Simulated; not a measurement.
# 1T-HfTe2 monolayer in a perpendicular field, part 2 of 2

Wanted: the out-of-plane response of the 1T-HfTe2 monolayer. A positive field points along +c.

Plane-wave DFT, PBE-D3(BJ), built-in PAW.

So far. Step 2 (Relaxation): The lattice constant a goes from 3.970 to 3.905 Å.

## 3. Atoms held, field 0

A sawtooth potential applies the field, turning back in the middle of the vacuum. With the dipole correction the typed value is the field outside the slab. The induced dipole is small, so the SCF threshold is tight.

The cell differs from the one that the last finished run ended in (c 38.593 → 21.589 Å).

The input, input.yaml:

```yaml
crystal:
  lattice:
    - [3.9047338708, 0.0, 0.0]
    - [-1.9523669354, 3.3815987271, 0.0]
    - [0.0, 0.0, 21.5889181621]
  atoms:
    - { symbol: Te, position: [0.6666666667, 0.3333333333, 0.4168805464] }
    - { symbol: Hf, position: [0.0, 0.0, 0.5] }
    - { symbol: Te, position: [0.3333333333, 0.6666666667, 0.5831194536] }
kpoints:
  mp_grid: { grid: [12, 12, 1] }
  band_path:
    path: [[0, 0, 0], [0.5, 0, 0], [0.33333333, 0.33333333, 0], [0, 0, 0]]
    npoints: 16
hamiltonian:
  xc: pbe
  dispersion: d3bj
scf:
  occupations: { method: fermi_dirac, width: 0.02585 }
  convergence: { dr2_threshold: 1.0e-10 }
efield:
  axis: 3
  dipole_correction: true
  ramp_position: 0.97
  ramp_width: 0.06
  amplitude: 0
output:
  dos: { projected: true, e_range: [-6, 5] }
  write_potential: true
  write_density: true
  volumetric_format: npy
  elf: true
```

The run is started by

```sh
$ dft run input.yaml --threads 2 --pin off --max-ram 3072MiB --backend cpu --events-out ev --progress --plain --runs-dir out
```

Numbers of over 12 decimals in the logs are rounded to 6 here.

The log of the run:

```text
[...]
Crystal: 3 atoms, lattice volume = 285.065 Å³
Basis set: ecut = 420 eV, 5629 PW (Γ)
Bands: 35, of which v1, the nominal top of the filled ones, is band 29 counted from 1 (28 counted from 0)
Symmetry: 6 space group operations
k-points: 19 of 144 (time reversal used)
[...]
SCF iter   1: F=—  HF=-29684.632567 eV  |F-HF|=—  |Δ(HF+E_count)|=         —  Δρ=1.12e-3  dr2=1.53e-2  ethr=1.77e-3  p=0.000 e·Å  D=7.28e-14 V/Å  ΔV_dip=-0.00 eV  dr2_dipole=1.87e-8  V_vac-E_F(+/−)=4.51/4.51 eV  ⟨swp⟩=9.1  Hψ=2995  notcnv=0  defer=1
efield: sawtooth ramp at fractional position 0.9700 (set: `efield.ramp_position`, or a place that a band, a saddle search or an elastic batch's reference lends), width 0.0600; the density the first Hamiltonian is built on has a dipole p = 0.000 e·Å; the dipole correction subtracts the counter field D = 7.28e-14 V/Å, which shifts the + side's vacuum level by -0.00 eV against the − side's; the planar-averaged density in the ramp window peaks in size at 7.3e-6 e/Å³
[...]
SCF iter   2: F=—  HF=-29684.638741 eV  |F-HF|=—  |Δ(HF+E_count)|=   6.17e-3  Δρ=1.48e-3  dr2=4.12e-2  ethr=2.63e-5  p=0.000 e·Å  D=2.52e-5 V/Å  ΔV_dip=-0.00 eV  dr2_dipole=9.35e-8  V_vac-E_F(+/−)=4.84/4.84 eV  ⟨swp⟩=3.3  Hψ=1590  notcnv=0  defer=25
[...]
SCF iter   9: F=-29684.631471 eV  HF=-29684.631471 eV  |F-HF|=1.09e-10  |Δ(HF+E_count)|=   5.28e-9  Δρ=1.17e-7  dr2=5.83e-11  ethr=1.00e-12  p=0.000 e·Å  D=2.11e-8 V/Å  ΔV_dip=-0.00 eV  dr2_dipole=4.44e-14  V_vac-E_F(+/−)=4.68/4.68 eV  ⟨swp⟩=11.3  Hψ=2111  notcnv=0
SCF 1 converged in 9 iterations: F = -29684.631471 eV  dr2 = 5.83e-11
[...]
NSCF: frozen V_eff on 49 k-points
efield: sawtooth ramp at fractional position 0.9700 (kept from the solve that this one continues, or follows in the run), width 0.0600; the density the first Hamiltonian is built on has a dipole p = 0.000 e·Å; the dipole correction subtracts the counter field D = 2.11e-8 V/Å, which shifts the + side's vacuum level by -0.00 eV against the − side's; the planar-averaged density in the ramp window peaks in size at 4.9e-6 e/Å³
WARN: The output density's exchange-correlation potential varies sharply where the density is thin. Do not read a vacuum level from v_tot or v_xc, or from such a field of the output density. On a cell that repeats whose density bears no net charge and no dipole along the vacuum's axis use v_es (v_loc + v_h of the components); under efield.dipole_correction with no amplitude use v_es + v_field, which holds any externa [...]
SCF converged after 9 iterations
Free energy (F): -29684.631471 eV
[...]
Internal energy: -29684.629336 eV  (E = F + TS)
E sigma→0 (E₀):  -29684.630404 eV
Entropy (-TS):   -0.002134 eV (-0.711 meV/atom)
Fermi energy:    0.383061 eV
Dipole field:    D = -0.000000 V/Å  (p = -0.000000 e·Å, saw-weighted, corrected)
Work function:   Φ+ = 4.6835 eV   Φ− = 4.6835 eV
Levels:          The Fermi level and band energies are counted from a zero that moves with the ramp; work functions are not
[...]
--- Band table (eV; the first three rows and the last of 19) ---
  k-point 0: bands = [... 25 lower, -1.5611, -1.1789, 0.8538, 0.8538, 1.3111, 1.3704, 1.3704, 4.1899, ... 2 higher]
  k-point 1: bands = [... 25 lower, -1.5400, -0.9030, 0.0192, 0.4498, 1.2749, 1.7704, 1.7737, 4.0658, ... 2 higher]
  k-point 2: bands = [... 25 lower, -1.5019, -1.2054, -0.7070, -0.0464, 1.0704, 2.1276, 2.2393, 3.6216, ... 2 higher]
  k-point 18: bands = [... 25 lower, -3.3220, -2.2222, -1.8656, -1.8656, 2.0666, 2.4599, 2.4599, 4.2825, ... 2 higher]
```

Run time: 21 s. Hardware: 2 threads of Arm Neoverse V1, shared host; peak memory 0.64 GiB; 41 s of CPU time.

The column dr2 measures how far the density is from self-consistency, as an energy; F and HF (Harris–Foulkes) agree once it is small.

Numbers from this step:

```yaml
energy_at_zero_smearing: -29684.6304 eV
work_function_upper_face: 4.683 eV
dipole_along_the_normal: -3.41e-7 e·Å
```

Running mean over a fixed 2.7 Å (it still follows the layers) of the planar mean; the ramp of the sawtooth is left out. Electron's electrostatic potential energy less the Fermi level against z:

z (Å), electron's electrostatic potential energy less the Fermi level (eV) and a bar from the least value:
```
      3.0       4.68 ##############################
      3.5       4.68 ##############################
      4.0       4.68 ##############################
      4.5       4.68 ##############################
      5.0       4.68 ##############################
      5.5       4.67 ##############################
      6.0       4.61 ##############################
      6.5       4.40 #############################
      7.0       3.58 ###########################
      7.5       2.58 ########################
      8.0       1.75 ######################
      8.5       0.24 #################
      9.0      -1.54 ############
      9.5      -3.51 #######
     10.0      -4.73 ###
     10.5      -5.71 
     11.0      -5.84 
     11.5      -4.90 ###
     12.0      -3.77 ######
     12.5      -1.90 ###########
     13.0      -0.05 #################
     13.5       1.52 #####################
     14.0       2.46 ########################
     14.5       3.38 ##########################
     15.0       4.32 #############################
     15.5       4.59 ##############################
     16.0       4.66 ##############################
     16.5       4.68 ##############################
     17.0       4.68 ##############################
     17.5       4.68 ##############################
     18.0       4.68 ##############################
     18.5       4.68 ##############################
```

The density of states has structure finer than the step of the table below, so its rows give means over 0.25 eV, whole bins alone (the curve runs from -6 to 1.99 eV). Peaks (eV: height): -3.710: 30.2, -2.910: 9.50, -2.580: 10.2, -1.920: 11.9.

Table of density of states by energy, zero at the Fermi level; means over each step:

| energy (eV) | density of states (states/eV a cell) |
| --- | --- |
| -5.25 | 0 |
| -5.00 | 0.735 |
| -4.75 | 1.11 |
| -4.50 | 2.27 |
| -4.25 | 1.77 |
| -4.00 | 2.04 |
| -3.75 | 5.89 |
| -3.50 | 1.91 |
| -3.25 | 1.18 |
| -3.00 | 3.25 |
| -2.75 | 3.14 |
| -2.50 | 3.70 |
| -2.25 | 4.94 |
| -2.00 | 5.51 |
| -1.75 | 3.13 |
| -1.50 | 2.76 |
| -1.25 | 3.20 |
| -1.00 | 1.64 |
| -0.75 | 0.818 |
| -0.50 | 0.559 |
| -0.25 | 0.355 |
| 0.00 | 0.681 |
| 0.25 | 1.19 |
| 0.50 | 1.33 |
| 0.75 | 2.15 |
| 1.00 | 1.78 |
| 1.25 | 1.01 |
| 1.50 | 1.81 |
| 1.75 | 2.52 |

Projected DOS per atom over height of the atomic layer and energy from the Fermi level. Layers: Te Hf Te from below.

Values in states/eV, 22 rows by 3 columns, each cell a mean:
```
0.35 1.58 0.35
0.24 1.13 0.24
0.14 0.92 0.14
0.21 1.65 0.21
0.17 0.88 0.17
0.14 0.40 0.14
0.15 0.12 0.15
0.31 0.18 0.31
1.02 0.30 1.02
1.19 0.43 1.19
1.55 0.99 1.55
1.58 1.44 1.58
1.25 0.96 1.25
1.16 0.97 1.16
0.43 0.36 0.43
1.50 0.65 1.50
0.65 0.51 0.65
0.70 0.69 0.70
0.39 0.44 0.39
0.12 0.15 0.12
0.00 0.00 0.00
0.00 0.00 0.00
```
Columns: height of the atomic layer (Å) from 9 to 12.6; rows upwards: energy from the Fermi level (eV) from -5.96 to 1.96.

The electronic bands at the labelled points (eV, zero at the Fermi level):

| point | band 26 | band 27 | band 28 | band 29 | band 30 | band 31 | band 32 | band 33 |
| --- | --- | --- | --- | --- | --- | --- | --- | --- |
| Γ | -1.94 | -1.56 | 0.47 | 0.47 | 0.93 | 0.99 | 0.99 | 3.81 |
| halfway | -2.68 | -1.90 | -1.22 | -0.77 | 0.36 | 2.05 | 2.16 | 3.33 |
| M | -2.68 | -2.16 | -1.90 | -0.97 | -0.07 | 2.60 | 2.72 | 3.46 |
| halfway | -2.69 | -2.47 | -2.27 | -1.97 | 0.89 | 2.48 | 2.50 | 3.53 |
| K | -3.71 | -2.61 | -2.25 | -2.25 | 1.68 | 2.08 | 2.08 | 3.90 |
| halfway | -2.91 | -2.01 | -1.77 | -1.14 | 1.04 | 1.50 | 2.54 | 3.19 |
| Γ | -1.94 | -1.56 | 0.47 | 0.47 | 0.93 | 0.99 | 0.99 | 3.81 |

Valence density in the ca plane at fractional y = 0.000, with atoms of Hf within 0.2 Å of it. It is the smooth field of the valence electrons, not physical close to the nuclei.

Ten steps, logarithmic in the rise over the least value, from '0' (0 e/Å³) to '9' (27 e/Å³), each cell a mean:
```
00000000000000000000013799731000000000000000
00000000000000000000011466421000000000000000
00000000000000000001111122111110000000000000
00000000000000000011111100111111000000000000
00000000000000000011111100011111000000000000
00000000000000000011111100111111000000000000
00000000000000000011111111111111000000000000
00000000000000000000111233211100000000000000
00000000000000000000012588621000000000000000
00000000000000000000013799731000000000000000
```
Columns run along c (16.0 Å, from fractional 0.09 to 0.83 of the cell), rows up along a (3.9 Å). Atoms in or near the plane, at fractional coordinates: Hf at (0.50, 0.00).

Electrostatic potential energy in the ca plane at fractional y = 0.000, with atoms of Hf within 0.2 Å of it. With pseudopotentials it is smooth inside the atoms' cores, unlike the true potential.

Ten even steps from '0' (-30 eV) to '9' (5 eV), each cell a mean:
```
99999999999999999999873000037899999999999999
99999999999999999999986200158999999999999999
99999999999999999998887655678889999999999999
99999999999999999987788888888778999999999999
99999999999999999876678999987667899999999999
99999999999999999987778888887778999999999999
99999999999999999988888777788888999999999999
99999999999999999999887422478899999999999999
99999999999999999999974000047899999999999999
99999999999999999999872000027899999999999999
```
Columns run along c (16.0 Å, from fractional 0.09 to 0.83 of the cell; values clipped at the 3rd and 97th percentile), rows up along a (3.9 Å). Atoms in or near the plane, at fractional coordinates: Hf at (0.50, 0.00).

ELF in the ca plane at fractional y = 0.000, with atoms of Hf within 0.2 Å of it. It is the smooth field of the valence electrons, not physical close to the nuclei.

Values, 6 rows by 16 columns, each cell a mean:
```
0.00 0.00 0.00 0.00 0.00 0.02 0.11 0.20 0.55 0.67 0.18 0.14 0.02 0.00 0.00 0.00
0.00 0.00 0.00 0.00 0.01 0.13 0.45 0.57 0.27 0.24 0.53 0.50 0.19 0.02 0.00 0.00
0.00 0.00 0.00 0.00 0.03 0.35 0.67 0.61 0.47 0.38 0.62 0.66 0.45 0.06 0.00 0.00
0.00 0.00 0.00 0.00 0.03 0.30 0.64 0.63 0.40 0.31 0.63 0.65 0.39 0.05 0.00 0.00
0.00 0.00 0.00 0.00 0.01 0.07 0.33 0.47 0.31 0.35 0.43 0.38 0.11 0.01 0.00 0.00
0.00 0.00 0.00 0.00 0.00 0.01 0.07 0.13 0.60 0.73 0.14 0.09 0.01 0.00 0.00 0.00
```
Columns run along c (16.0 Å, from fractional 0.09 to 0.83 of the cell), rows up along a (3.9 Å). Atoms in or near the plane, at fractional coordinates: Hf at (0.50, 0.00).

The work function of the upper face is 4.68 eV.

## 4. Single point, field 0.1 V/Å

input.yaml, as its differences from that of step 3:

```diff
@@ -25,5 +25,4 @@
   ramp_width: 0.06
-  amplitude: 0
+  amplitude: 0.1
 output:
-  dos: { projected: true, e_range: [-6, 5] }
   write_potential: true
@@ -31,2 +30 @@
   volumetric_format: npy
-  elf: true
```

The log of the run:

```text
[...]
Crystal: 3 atoms, lattice volume = 285.065 Å³
Basis set: ecut = 420 eV, 5629 PW (Γ)
Bands: 35, of which v1, the nominal top of the filled ones, is band 29 counted from 1 (28 counted from 0)
Symmetry: 6 space group operations
k-points: 19 of 144 (time reversal used)
[...]
k-point 0: bands = [... 25 lower, -1.5617, -1.1795, 0.8533, 0.8533, 1.3104, 1.3698, 1.3698, 4.1276, ... 2 higher]
  k-point 1: bands = [... 25 lower, -1.5406, -0.9037, 0.0187, 0.4492, 1.2744, 1.7698, 1.7730, 4.0577, ... 2 higher]
  k-point 2: bands = [... 25 lower, -1.5024, -1.2059, -0.7076, -0.0469, 1.0699, 2.1267, 2.2388, 3.6191, ... 2 higher]
  k-point 18: bands = [... 25 lower, -3.3161, -2.2227, -1.8781, -1.8540, 2.0661, 2.4579, 2.4607, 4.2751, ... 2 higher]
[key lines of the parts left out:]
SCF converged after 11 iterations
Free energy (F): -29684.633703 eV
Fermi energy:    0.382547 eV
Dipole field:    D = 0.028346 V/Å  (p = 0.044655 e·Å, saw-weighted, corrected)
```

The job ended after 22 s (2 threads; peak memory 0.57 GiB).

The dipole is 0.0447 e·Å.

## 5. Atoms held, field -0.1 V/Å

input.yaml, as its differences from that of step 4:

```diff
@@ -25,3 +25,3 @@
   ramp_width: 0.06
-  amplitude: 0.1
+  amplitude: -0.1
 output:
```

The log of the run:

```text
[...]
Crystal: 3 atoms, lattice volume = 285.065 Å³
Basis set: ecut = 420 eV, 5629 PW (Γ)
Bands: 35, of which v1, the nominal top of the filled ones, is band 29 counted from 1 (28 counted from 0)
Symmetry: 6 space group operations
k-points: 19 of 144 (time reversal used)
[...]
k-point 0: bands = [... 25 lower, -1.5617, -1.1795, 0.8533, 0.8533, 1.3104, 1.3698, 1.3698, 4.1276, ... 2 higher]
  k-point 1: bands = [... 25 lower, -1.5406, -0.9037, 0.0187, 0.4492, 1.2744, 1.7698, 1.7730, 4.0577, ... 2 higher]
  k-point 2: bands = [... 25 lower, -1.5024, -1.2059, -0.7076, -0.0469, 1.0699, 2.1267, 2.2388, 3.6191, ... 2 higher]
  k-point 18: bands = [... 25 lower, -3.3161, -2.2227, -1.8781, -1.8540, 2.0661, 2.4579, 2.4607, 4.2751, ... 2 higher]
[key lines of the parts left out:]
SCF converged after 11 iterations
Free energy (F): -29684.633703 eV
Fermi energy:    0.382547 eV
Dipole field:    D = -0.028346 V/Å  (p = -0.044655 e·Å, saw-weighted, corrected)
```

Elapsed: 22 s, on 2 threads; peak memory 0.57 GiB; 43 s of CPU time.

The dipole is -0.0447 e·Å.

## 6. Response, atoms held

This step: plane-wave DFT, PBE-D3(BJ), built-in PAW; response to a field along the normal, atoms held.

The dipoles give the slope, and the difference of two potentials shows where the field is screened.

Numbers from this step:

| Item | Value |
| --- | --- |
| equivalent conductor thickness p/(ε₀AE) | 6.120 Å |
| distance between the outer atoms | 3.589 Å |

Dipole of the cell against applied field:

| applied field (V/Å) | dipole of the cell (e·Å) |
| --- | --- |
| -0.1000 | -0.0447 |
| 0.0000 | -3.4e-7 |
| 0.1000 | 0.0447 |

Local field over the applied field, running mean. From the potentials at -0.1 and 0.1 V/Å; running mean over 2.5 Å. Table of local field over applied field by z:

z (Å), local field over applied field and a bar:
```
      4.5      0.997 ##############################
      5.0      0.993 ##############################
      5.5      0.980 #############################
      6.0      0.947 ############################
      6.5      0.873 ##########################
      7.0      0.741 ######################
      7.5      0.572 #################
      8.0      0.396 ###########
      8.5      0.231 ######
      9.0      0.107 ##
      9.5      0.053 #
     10.0      0.043 
     10.5      0.035 
     11.0      0.034 
     11.5      0.042 
     12.0      0.050 
     12.5      0.092 ##
     13.0      0.205 #####
     13.5      0.365 ##########
     14.0      0.541 ################
     14.5      0.713 #####################
     15.0      0.853 #########################
     15.5      0.937 ############################
     16.0      0.976 #############################
     16.5      0.991 ##############################
     17.0      0.997 ##############################
     17.5      0.999 ##############################
```

Electrons, planar mean, per unit field. Induced electron density against z:

| z (Å) | induced electron density (e/Å³ per V/Å) |
| --- | --- |
| 4.5 | 1.1e-5 |
| 5.0 | 3.2e-5 |
| 5.5 | 9.4e-5 |
| 6.0 | 2.6e-4 |
| 6.5 | 6.7e-4 |
| 7.0 | 0.00159 |
| 7.5 | 0.00301 |
| 8.0 | 0.00328 |
| 8.5 | 0.00120 |
| 9.0 | 5.4e-4 |
| 9.5 | 4.6e-4 |
| 10.0 | -5.1e-4 |
| 10.5 | -6.4e-4 |
| 11.0 | 4.4e-4 |
| 11.5 | 7.4e-4 |
| 12.0 | -4.3e-4 |
| 12.5 | -4.5e-4 |
| 13.0 | -0.00101 |
| 13.5 | -0.00301 |
| 14.0 | -0.00322 |
| 14.5 | -0.00182 |
| 15.0 | -7.9e-4 |
| 15.5 | -3.1e-4 |
| 16.0 | -1.1e-4 |
| 16.5 | -3.9e-5 |
| 17.0 | -1.3e-5 |
| 17.5 | -4.3e-6 |

By hand: between -0.1 and 0.1 V/Å the dipole changes by 0.08931 e·Å, a slope of 0.4465 e·Å²/V. A perfect conductor of thickness t has p = ε₀AEt, so t = 180.95 × 0.4465 / 13.204 = 6.12 Å (e/ε₀ = 180.95 V·Å, A in Å²).

The induced dipole is that of a conductor 6.12 Å thick.

## 7. Results

```json
{
  "gap without field": "none",
  "work function, upper face": "4.68 eV",
  "equivalent conductor thickness, atoms held": "6.12 Å"
}
```

The induced dipole equals that of a perfect conductor 6.12 Å thick, while the outer atoms lie 3.59 Å apart. There is no gap over 0.03 eV, with or without the field. The main runs have no spin polarisation; a magnetic state could lie lower and would change these results. Spin-orbit coupling is left out, which matters for the bands of elements this heavy.

[Logs are printed without paths, hosts, clocks, repeated set-up lines and the standing remarks that a program may print on its own settings, such as how far it seeks lower states.]

[Hosts, paths, dates, database ids (printed as entryN), source tags and the programs' standing remarks are cut or masked in the printed files.]

[Maps of the electrostatic potential energy from the program leave out the sawtooth potential of an applied field or a dipole correction, so their vacuum need not be flat; planar profiles and work functions include it.]

[The density of states shown here was stored with 400 of the rows of the run's finer table, so its peaks can read low, often by over a quarter, or be missed, and its means over a window can be off by a tenth or more.]
